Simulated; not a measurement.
# Ca on Ir(100): change of the work function, part 3 of 5

Wanted: Δφ(θ) for Ca/Ir(100), starting from the top site.

Plane-wave DFT, PBE, built-in PAW (the session's first sound run).

So far, work function, upper face (eV): step 2 (the clean slab) 5.56; step 3 (17 atoms, coverage 0.25 ML, cell 2x2) 2.03.

## 4. The covered slab, coverage 0.5 ML

System of this step: Ca/Ir(100). The cell holds 18 atoms: 16 Ir and 2 Ca. Its edges and angles: a = 5.431 Å, b = 5.431 Å, c = 27.072 Å, α = 90.0°, β = 90.0°, γ = 90.0°. Vacuum lies along c.

Another coverage, to see how the dipoles act on each other as their distance changes.

input.yaml

```yaml
crystal:
  lattice:
    - [5.4305800796, 0.0, 0.0]
    - [0.0, 5.4305800796, 0.0]
    - [0.0, 0.0, 27.0719852293]
  atoms:
    - { symbol: Ir, position: [0.25, 0.25, 0.3324469899] }
    - { symbol: Ir, position: [0.0, 0.0, 0.4033690144] }
    - { symbol: Ir, position: [0.25, 0.25, 0.476048283] }
    - { symbol: Ir, position: [0.0, 0.0, 0.5446030317] }
    - { symbol: Ir, position: [0.25, 0.75, 0.3324469899] }
    - { symbol: Ir, position: [0.0, 0.5, 0.4033690144] }
    - { symbol: Ir, position: [0.25, 0.75, 0.476048283] }
    - { symbol: Ir, position: [0.0, 0.5, 0.5446030317] }
    - { symbol: Ir, position: [0.75, 0.25, 0.3324469899] }
    - { symbol: Ir, position: [0.5, 0.0, 0.4033690144] }
    - { symbol: Ir, position: [0.75, 0.25, 0.476048283] }
    - { symbol: Ir, position: [0.5, 0.0, 0.5446030317] }
    - { symbol: Ir, position: [0.75, 0.75, 0.3324469899] }
    - { symbol: Ir, position: [0.5, 0.5, 0.4033690144] }
    - { symbol: Ir, position: [0.75, 0.75, 0.476048283] }
    - { symbol: Ir, position: [0.5, 0.5, 0.5446030317] }
    - { symbol: Ca, position: [0.0, 0.0, 0.6675530101] }
    - { symbol: Ca, position: [0.5, 0.5, 0.6675530101] }
kpoints:
  mp_grid: { grid: [6, 6, 1] }
hamiltonian:
  xc: pbe
scf:
  occupations: { method: fermi_dirac, width: 0.1 }
  convergence: { dr2_threshold: 1.0e-08 }
efield:
  axis: 3
  dipole_correction: true
  ramp_position: 0.97
  ramp_width: 0.06
relax:
  f_tol: 0.02
  max_steps: 60
  constraints: [{ sites: [0, 1, 4, 5, 8, 9, 12, 13] }]
output:
  bader: true
  dos: { projected: true, e_range: [-8, 4] }
  write_potential: true
  write_density: true
  volumetric_format: npy
```

Launch:

```sh
$ dft run input.yaml --threads 4 --pin off --max-ram 12288MiB --backend cpu --events-out ev --progress --plain --runs-dir out
```

Numbers of over 12 decimals in the logs are rounded to 6 here.

The program printed:

```text
[...]
Crystal: 18 atoms, lattice volume = 798.385 Å³
Basis set: ecut = 420 eV, 15551 PW (Γ), exchange–correlation on 80×80×384 points (8 copies of the dense FFT grid, shifted against one another)
Bands: 176, of which v1, the nominal top of the filled ones, is band 146 counted from 1 (145 counted from 0)
Symmetry: 16 space group operations
[...]
k-points: 10 of 36
[...]
SCF iter   1: F=—  HF=-194589.550440 eV  |F-HF|=—  |Δ(HF+E_count)|=         —  Δρ=8.23e-3  dr2=1.12e1  ethr=1.77e-3  p=0.384 e·Å  D=8.70e-2 V/Å  ΔV_dip=-2.35 eV  dr2_dipole=4.46e0  V_vac-E_F(+/−)=2.89/5.24 eV  ⟨swp⟩=12.2  Hψ=8973  notcnv=0  defer=1
[...]
SCF iter  11: F=-194589.385409 eV  HF=-194589.385409 eV  |F-HF|=3.17e-9  |Δ(HF+E_count)|=   2.64e-8  Δρ=3.31e-7  dr2=2.72e-9  ethr=3.42e-12  p=0.375 e·Å  D=8.51e-2 V/Å  ΔV_dip=-2.30 eV  dr2_dipole=3.38e-11  V_vac-E_F(+/−)=3.28/5.58 eV  ⟨swp⟩=9.8  Hψ=11573  notcnv=0
SCF 1 converged in 11 iterations: F = -194589.385409 eV  dr2 = 2.72e-9
[...]
relax step   1: F+E_penalty+E_count = -194589.38540894 eV  Δ(F+E_penalty+E_count) = +0.000e0 eV  max|allowed force component| = 1.262e0 eV/Å  Δτ_max = 0.0000 Å  (11 SCF iters, accepted)
[...]
SCF iter   1: F=—  HF=-194590.068963 eV  |F-HF|=—  |Δ(HF+E_count)|=         —  Δρ=4.77e-3  dr2=1.72e0  ethr=5.17e-4  p=0.375 e·Å  D=8.51e-2 V/Å  ΔV_dip=-2.30 eV  dr2_dipole=3.93e-1  V_vac-E_F(+/−)=3.31/5.61 eV  ⟨swp⟩=1.6  Hψ=6805  notcnv=0  defer=3
[...]
eigensolver tolerance schedule calibrated: the retry pair's looser diagonalisation under-reported the residual by θ = 0.12 (0.16/decade); ethr = c·dr2/N_el runs at the constant in force after the calibration composes with the one it found (an armed cap, an earlier calibration), c = 4.0e-2
[...]
SCF iter   2: F=—  HF=-194590.023049 eV  |F-HF|=—  |Δ(HF+E_count)|=   4.59e-2  Δρ=2.22e-3  dr2=1.62e-1  ethr=2.35e-4  p=0.384 e·Å  D=8.71e-2 V/Å  ΔV_dip=-2.36 eV  dr2_dipole=5.80e-3  V_vac-E_F(+/−)=3.24/5.59 eV  ⟨swp⟩=2.6  Hψ=2860  notcnv=0  defer=3
[...]
SCF iter  11: F=-194590.010032 eV  HF=-194590.010032 eV  |F-HF|=7.71e-9  |Δ(HF+E_count)|=   3.43e-8  Δρ=2.99e-7  dr2=1.75e-9  ethr=1.36e-12  p=0.370 e·Å  D=8.39e-2 V/Å  ΔV_dip=-2.27 eV  dr2_dipole=3.31e-11  V_vac-E_F(+/−)=3.32/5.59 eV  ⟨swp⟩=11.7  Hψ=11541  notcnv=0
SCF 2 converged in 11 iterations: F = -194590.010032 eV  dr2 = 1.75e-9
relax step   2: F+E_penalty+E_count = -194590.01003232 eV  Δ(F+E_penalty+E_count) = -6.246e-1 eV  max|allowed force component| = 1.286e0 eV/Å  Δτ_max = 0.1949 Å  (11 SCF iters, accepted)
[...]
SCF iter  11: F=-194590.495441 eV  HF=-194590.495441 eV  |F-HF|=1.61e-8  |Δ(HF+E_count)|=   3.36e-8  Δρ=4.42e-7  dr2=4.03e-9  ethr=3.42e-12  p=0.374 e·Å  D=8.47e-2 V/Å  ΔV_dip=-2.29 eV  dr2_dipole=8.83e-11  V_vac-E_F(+/−)=3.30/5.59 eV  ⟨swp⟩=13.7  Hψ=12529  notcnv=0
SCF 3 converged in 11 iterations: F = -194590.495441 eV  dr2 = 4.03e-9
relax step   3: F+E_penalty+E_count = -194590.49544112 eV  Δ(F+E_penalty+E_count) = -4.854e-1 eV  max|allowed force component| = 1.035e0 eV/Å  Δτ_max = 0.1926 Å  (11 SCF iters, accepted)
[...]
relax step   4: F+E_penalty+E_count = -194590.81560121 eV  Δ(F+E_penalty+E_count) = -3.202e-1 eV  max|allowed force component| = 5.051e-1 eV/Å  Δτ_max = 0.1950 Å  (11 SCF iters, accepted)
[...]
relax step   5: F+E_penalty+E_count = -194590.94214782 eV  Δ(F+E_penalty+E_count) = -1.265e-1 eV  max|allowed force component| = 9.664e-2 eV/Å  Δτ_max = 0.1773 Å  (11 SCF iters, accepted)
[...]
relax step   6: F+E_penalty+E_count = -194590.94406691 eV  Δ(F+E_penalty+E_count) = -1.919e-3 eV  max|allowed force component| = 2.050e-2 eV/Å  Δτ_max = 0.0154 Å  (9 SCF iters, accepted)
SCF iter   1: F=—  HF=-194590.944015 eV  |F-HF|=—  |Δ(HF+E_count)|=         —  Δρ=9.17e-5  dr2=6.54e-4  ethr=1.42e-6  p=0.407 e·Å  D=9.23e-2 V/Å  ΔV_dip=-2.50 eV  dr2_dipole=1.28e-4  V_vac-E_F(+/−)=3.06/5.56 eV  ⟨swp⟩=2.0  Hψ=2648  notcnv=0  defer=2
[...]
SCF iter   7: F=-194590.944119 eV  HF=-194590.944119 eV  |F-HF|=1.29e-8  |Δ(HF+E_count)|=   1.95e-9  Δρ=2.42e-7  dr2=7.33e-10  ethr=3.42e-12  p=0.407 e·Å  D=9.22e-2 V/Å  ΔV_dip=-2.50 eV  dr2_dipole=3.98e-11  V_vac-E_F(+/−)=3.07/5.56 eV  ⟨swp⟩=11.8  Hψ=12007  notcnv=0
SCF 7 converged in 7 iterations: F = -194590.944119 eV  dr2 = 7.33e-10
relax step   7: F+E_penalty+E_count = -194590.94411949 eV  Δ(F+E_penalty+E_count) = -5.258e-5 eV  max|allowed force component| = 2.768e-3 eV/Å  Δτ_max = 0.0016 Å  (7 SCF iters, accepted)
[...]
SCF converged after 7 iterations
Free energy (F): -194590.944119 eV
[...]
Internal energy: -194590.151016 eV  (E = F + TS)
E sigma→0 (E₀):  -194590.547568 eV
Entropy (-TS):   -0.793103 eV (-44.061 meV/atom)
Fermi energy:    5.146202 eV
Dipole field:    D = 0.092236 V/Å  (p = 0.406959 e·Å, saw-weighted, corrected)
Work function:   Φ+ = 3.0663 eV   Φ− = 5.5633 eV
[...]
--- Forces (eV/Å), atoms counted from 1 ---
  atom   1  Ir    -0.00000000     0.00000000     0.70579364
  atom   2  Ir    -0.00000000    -0.00000000    -0.88107973
  atom   3  Ir    -0.00000000    -0.00000000     0.00080412
  atom   4  Ir     0.00000000     0.00000000    -0.00276768
  atom   5  Ir    -0.00000000    -0.00000000     0.70579364
  atom   6  Ir     0.00000000    -0.00000000    -0.53081606
  atom   7  Ir    -0.00000000     0.00000000     0.00080412
  atom   8  Ir     0.00000000     0.00000000     0.00026481
  atom   9  Ir    -0.00000000     0.00000000     0.70579364
  atom  10  Ir     0.00000000     0.00000000    -0.53081606
  atom  11  Ir     0.00000000     0.00000000     0.00080412
  atom  12  Ir     0.00000000     0.00000000     0.00026481
  atom  13  Ir    -0.00000000     0.00000000     0.70579364
  atom  14  Ir    -0.00000000     0.00000000    -0.88107973
  atom  15  Ir     0.00000000    -0.00000000     0.00080412
  atom  16  Ir     0.00000000     0.00000000    -0.00276768
  atom  17  Ca    -0.00000000    -0.00000000     0.00119749
  atom  18  Ca    -0.00000000    -0.00000000     0.00119749
  max |Σ_I F_I| component: 1.13e-5 eV/Å
--- Band table (eV; the first three rows and the last of 10) ---
  k-point 0: bands = [... 142 lower, 5.1960, 5.3781, 5.4848, 5.6167, 5.8349, 5.8349, 5.8673, 5.8980, ... 26 higher]
  k-point 1: bands = [... 142 lower, 5.3078, 5.3325, 5.3956, 5.3981, 5.5091, 5.6332, 5.6929, 5.7932, ... 26 higher]
  k-point 2: bands = [... 142 lower, 4.9227, 5.0757, 5.1225, 5.3190, 5.3385, 5.3659, 5.4333, 5.5555, ... 26 higher]
  k-point 9: bands = [... 142 lower, 3.9434, 3.9434, 4.6448, 4.6448, 4.6935, 4.6935, 4.7099, 4.7099, ... 26 higher]
--- Relaxed structure (7 steps of the walk, 7 accepted, 0 SCFs on fresh bases) ---
  F+E_penalty+E_count = -194590.94411949 eV   max|allowed force component| = 2.768e-3 eV/Å
  atoms:
    - { symbol: Ir, position: [0.25, 0.25, 0.3324469899] }
    - { symbol: Ir, position: [0.0, 0.0, 0.4033690144] }
    - { symbol: Ir, position: [0.25, 0.25, 0.476448] }
    - { symbol: Ir, position: [0, 0, 0.543042] }
    - { symbol: Ir, position: [0.25, 0.750000, 0.3324469899] }
    - { symbol: Ir, position: [0.0, 0.5, 0.4033690144] }
    - { symbol: Ir, position: [0.25, 0.750000, 0.476448] }
    - { symbol: Ir, position: [0, 0.5, 0.548595] }
    - { symbol: Ir, position: [0.750000, 0.25, 0.3324469899] }
    - { symbol: Ir, position: [0.5, 0.0, 0.4033690144] }
    - { symbol: Ir, position: [0.750000, 0.25, 0.476448] }
    - { symbol: Ir, position: [0.5, 0, 0.548595] }
    - { symbol: Ir, position: [0.750000, 0.750000, 0.3324469899] }
    - { symbol: Ir, position: [0.5, 0.5, 0.4033690144] }
    - { symbol: Ir, position: [0.750000, 0.750000, 0.476448] }
    - { symbol: Ir, position: [0.5, 0.5, 0.543042] }
    - { symbol: Ca, position: [0, 0, 0.638976] }
    - { symbol: Ca, position: [0.5, 0.5, 0.638976] }
--- Bader charges: 18 sites ---
  site symbol  charge [e]  shift [e]
     0     Ir     -0.0558     0.0000
     1     Ir      0.0453     0.0000
     2     Ir      0.0313     0.0000
     3     Ir     -0.3868     0.0005
     4     Ir     -0.0558     0.0000
     5     Ir      0.0544     0.0000
     6     Ir      0.0313     0.0000
     7     Ir     -0.5696     0.0000
     8     Ir     -0.0558     0.0000
     9     Ir      0.0544     0.0000
    10     Ir      0.0313     0.0000
    11     Ir     -0.5696     0.0000
    12     Ir     -0.0558     0.0000
    13     Ir      0.0453     0.0000
    14     Ir      0.0313     0.0000
    15     Ir     -0.3868     0.0005
    16     Ca      0.9057     0.0004
    17     Ca      0.9057     0.0004
  estimated error of the sums over rays = 6.8e-4 e
```

It took 6.5 min on 4 threads of Arm Neoverse V1, shared host; peak memory 3.5 GiB; 25 min of CPU time.

Step by step:

```tsv
step	energy less that of the first step (eV)	largest force component (eV/Å)
1	0.0000	1.2622
2	-0.6246	1.2860
3	-1.1100	1.0351
4	-1.4302	0.5051
5	-1.5567	0.0966
6	-1.5587	0.0205
7	-1.5587	0.0028
```

The run keeps the 16 symmetry operations that it works with, so distortions that break them were not tested.

The atoms that moved most (Å):

```tsv
atom	dx	dy	dz	length
Ca18	0.000	0.000	-0.774	0.774
Ca17	0.000	0.000	-0.774	0.774
Ir8	0.000	0.000	0.108	0.108
Ir12	0.000	0.000	0.108	0.108
Ir16	0.000	0.000	-0.042	0.042
Ir4	0.000	0.000	-0.042	0.042
Ir11	0.000	0.000	0.011	0.011
Ir15	0.000	0.000	0.011	0.011
```

The relaxed structure:

```cif
data_structure
_symmetry_space_group_name_H-M 'P 1'
_symmetry_Int_Tables_number 1
_cell_length_a 5.4306
_cell_length_b 5.4306
_cell_length_c 27.0720
_cell_angle_alpha 90.000
_cell_angle_beta 90.000
_cell_angle_gamma 90.000
_cell_volume 798.39
loop_
_atom_site_label
_atom_site_type_symbol
_atom_site_fract_x
_atom_site_fract_y
_atom_site_fract_z
_atom_site_occupancy
Ir1 Ir 0.25000 0.25000 0.33245 1
Ir2 Ir 0.00000 0.00000 0.40337 1
Ir3 Ir 0.25000 0.25000 0.47645 1
Ir4 Ir 0.00000 0.00000 0.54304 1
Ir5 Ir 0.25000 0.75000 0.33245 1
Ir6 Ir 0.00000 0.50000 0.40337 1
Ir7 Ir 0.25000 0.75000 0.47645 1
Ir8 Ir 0.00000 0.50000 0.54859 1
Ir9 Ir 0.75000 0.25000 0.33245 1
Ir10 Ir 0.50000 0.00000 0.40337 1
Ir11 Ir 0.75000 0.25000 0.47645 1
Ir12 Ir 0.50000 0.00000 0.54859 1
Ir13 Ir 0.75000 0.75000 0.33245 1
Ir14 Ir 0.50000 0.50000 0.40337 1
Ir15 Ir 0.75000 0.75000 0.47645 1
Ir16 Ir 0.50000 0.50000 0.54304 1
Ca17 Ca 0.00000 0.00000 0.63898 1
Ca18 Ca 0.50000 0.50000 0.63898 1
```

Numbers from this step:

```
energy at zero smearing        : -194590.5476 eV
work function, upper face      : 3.066 eV
work function, lower face      : 5.563 eV
dipole along the normal        : 0.4070 e·Å
step between the vacuum levels : -2.497 eV
```

Running mean over 1.92 Å of the planar mean; the ramp of the sawtooth is left out. Electron's electrostatic potential energy less the Fermi level against z:

z (Å), electron's electrostatic potential energy less the Fermi level (eV) and a bar from the least value:
```
      3.5        5.6 ##############################
      4.0        5.6 ##############################
      4.5        5.6 ##############################
      5.0        5.6 ##############################
      5.5        5.5 ##############################
      6.0        5.5 ##############################
      6.5        5.4 ##############################
      7.0        4.7 #############################
      7.5        2.2 #########################
      8.0       -3.5 ################
      8.5       -9.5 #######
      9.0      -12.3 ##
      9.5      -12.9 #
     10.0      -13.1 #
     10.5      -13.3 #
     11.0      -13.3 #
     11.5      -12.9 #
     12.0      -12.8 ##
     12.5      -13.1 #
     13.0      -13.6 
     13.5      -13.8 
     14.0      -13.7 
     14.5      -13.1 #
     15.0      -11.7 ###
     15.5       -7.9 #########
     16.0       -3.6 ################
     16.5       -2.5 #################
     17.0       -4.0 ###############
     17.5       -4.5 ##############
     18.0       -3.3 ################
     18.5       -0.7 ####################
     19.0        1.3 #######################
     19.5        2.3 #########################
     20.0        2.7 ##########################
     20.5        2.9 ##########################
     21.0        3.0 ##########################
     21.5        3.0 ##########################
     22.0        3.1 ##########################
     22.5        3.1 ##########################
     23.0        3.1 ##########################
     23.5        3.1 ##########################
```

The density of states has structure finer than the step of the table below, so its rows give means over 0.25 eV, whole bins alone (the curve runs from -8 to 1.98 eV). Peaks (eV: height): -5.170: 42.3, -3.370: 45.5, -3.190: 47.1, -3.010: 41.7, -2.740: 39.0, -1.950: 51.1, 0.900: 37.5.

Density of states against energy, zero at the Fermi level; means over each step:

energy (eV), density of states (states/eV a cell) and a bar:
```
    -7.75        3.0 
    -7.50        5.1 ##
    -7.25        9.8 #######
    -7.00       10.1 #######
    -6.75       12.8 ##########
    -6.50       17.1 ##############
    -6.25       17.9 ##############
    -6.00       20.8 #################
    -5.75       17.7 ##############
    -5.50       14.3 ###########
    -5.25       19.3 ################
    -5.00       14.1 ###########
    -4.75       15.6 ############
    -4.50       17.1 ##############
    -4.25       21.2 ##################
    -4.00       17.2 ##############
    -3.75       17.9 ##############
    -3.50       24.0 ####################
    -3.25       29.7 ##########################
    -3.00       24.4 #####################
    -2.75       22.6 ###################
    -2.50       13.3 ##########
    -2.25       19.5 ################
    -2.00       33.8 ##############################
    -1.75       18.4 ###############
    -1.50       22.7 ###################
    -1.25       24.4 #####################
    -1.00       19.5 ################
    -0.75       21.9 ##################
    -0.50       21.2 ##################
    -0.25       23.2 ####################
     0.00       24.5 #####################
     0.25       20.6 #################
     0.50       18.0 ###############
     0.75       23.1 ####################
     1.00       23.3 ####################
     1.25       13.8 ###########
     1.50       12.0 #########
     1.75       10.8 ########
```

Projected DOS per atom over height of the atomic layer and energy from the Fermi level. Layers: Ir4 Ir4 Ir4 Ir4 Ca2 from below.

Ten even steps from '0' (0.00 states/eV) to '9' (2.25 states/eV), each cell a mean:
```
21111
23321
56640
54441
85461
75351
63351
64571
94470
63361
63470
77770
45560
45540
44440
34340
35440
46640
25730
14510
13310
01100
```
Columns: height of the atomic layer (Å) from 9 to 17.3 (not evenly spaced); rows upwards: energy from the Fermi level (eV) from -7.96 to 1.95.

The relaxation took 7 steps and lowered the energy by 1.6 eV; the largest force on the free atoms ends at 0.0028 eV/Å.

The covered face has 3.07 eV, -2.50 eV against the clean one; the bare back face has moved by -0.01 eV, a measure of how thin the slab is.

## 5. Work function against coverage

This step: plane-wave DFT, PBE, built-in PAW; work function against coverage.

The runs are now put side by side.

This step gave:

| Property | Result |
| --- | --- |
| work function of the clean face | 5.562 eV |
| largest change of the work function | -3.528 eV |

Table of work function of the covered face by coverage:

```tsv
coverage (adsorbates/nm²)	work function of the covered face (eV)
0.00	5.56
3.39	2.03
6.78	3.07
```

The dipole per adsorbate comes from the change of the cell's dipole. Coverage, by row:

```tsv
coverage (1/nm²)	coverage (ML)	work function (eV)	change (eV)	dipole per adsorbate, positive end outwards (debye)	mean height of the added atoms over the highest substrate atom (Å)
3.391	0.25	2.035	-3.528	2.757	2.366
6.782	0.5	3.066	-2.496	0.973	2.447
```

[end of part 3 of 5]

[Logs are printed without paths, hosts, clocks, repeated set-up lines and the standing remarks that a program may print on its own settings, such as how far it seeks lower states.]

[Hosts, paths, dates, database ids (printed as entryN), source tags and the programs' standing remarks are cut or masked in the printed files.]

[Maps of the electrostatic potential energy from the program leave out the sawtooth potential of an applied field or a dipole correction, so their vacuum need not be flat; planar profiles and work functions include it.]

[The density of states shown here was stored with 400 of the rows of the run's finer table, so its peaks can read low, often by over a quarter, or be missed, and its means over a window can be off by a tenth or more.]
